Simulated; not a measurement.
An input for the program (MoSeS (2H monolayer (Janus))):

```yaml
crystal:
  lattice:
    - [3.2516375211, 0.0, 0.0]
    - [-1.6258187606, 2.8160006972, 0.0]
    - [0.0, 0.0, 29.7]
  atoms:
    - { symbol: Mo, position: [0.3333333333, 0.6666666667, 0.5029600237] }
    - { symbol: S, position: [0.6666666667, 0.3333333333, 0.5543890732] }
    - { symbol: Se, position: [0.6666666667, 0.3333333333, 0.4456109268] }
  periodic: [true, true, false]
kpoints:
  mp_grid: { grid: [6, 6, 1] }
  band_path:
    path: [[0.0, 0.0, 0.0], [0.5, 0.0, 0.0], [0.3333333333, 0.3333333333, 0.0]]
    npoints: 1
hamiltonian:
  xc: hse06
scf:
  occupations: { method: fixed }
  n_extra_bands: 5
  convergence: { dr2_threshold: 1.0e-10 }
output:
  eigenvalues: true
  write_density: true
  write_potential: true
  elf: true
  volumetric_format: npy
```

```sh
dft run input.yaml --threads 3 --pin off --max-ram 92160MiB --backend cuda --events-out ev --progress --plain --runs-dir out --devices 1 --max-vram 13GiB
```

Q: Estimate wall time and host memory on 1 × NVIDIA H100 80GB HBM3 (shared by 6 runs) with 3 threads of AMD EPYC 7R13 (Zen 3), shared host.

It took 21 s; on shared hardware allow 11 s to 42 s. Peak host memory was 1.4 GiB. The sizes that set the cost: 5427 plane waves a state, 7 irreducible k points and 23 SCF cycles.

Exact exchange couples every pair of k points and filled bands, so it costs far more than a semilocal run.

[Paths, hosts, dates, memory and timing lines, banners, echoed tables and standing remarks are left out of the program output.]

[Logs are printed without paths, hosts, clocks, repeated set-up lines and the standing remarks that a program may print on its own settings, such as how far it seeks lower states.]

[Runs of the session that timed out or met a known fault of the program may be left out.]

[Cells called generated may have been cut or substituted from an entry of the Crystallography Open Database or the Materials Project.]

[Hosts, paths, dates, database ids (printed as entryN), source tags and the programs' standing remarks are cut or masked in the printed files.]
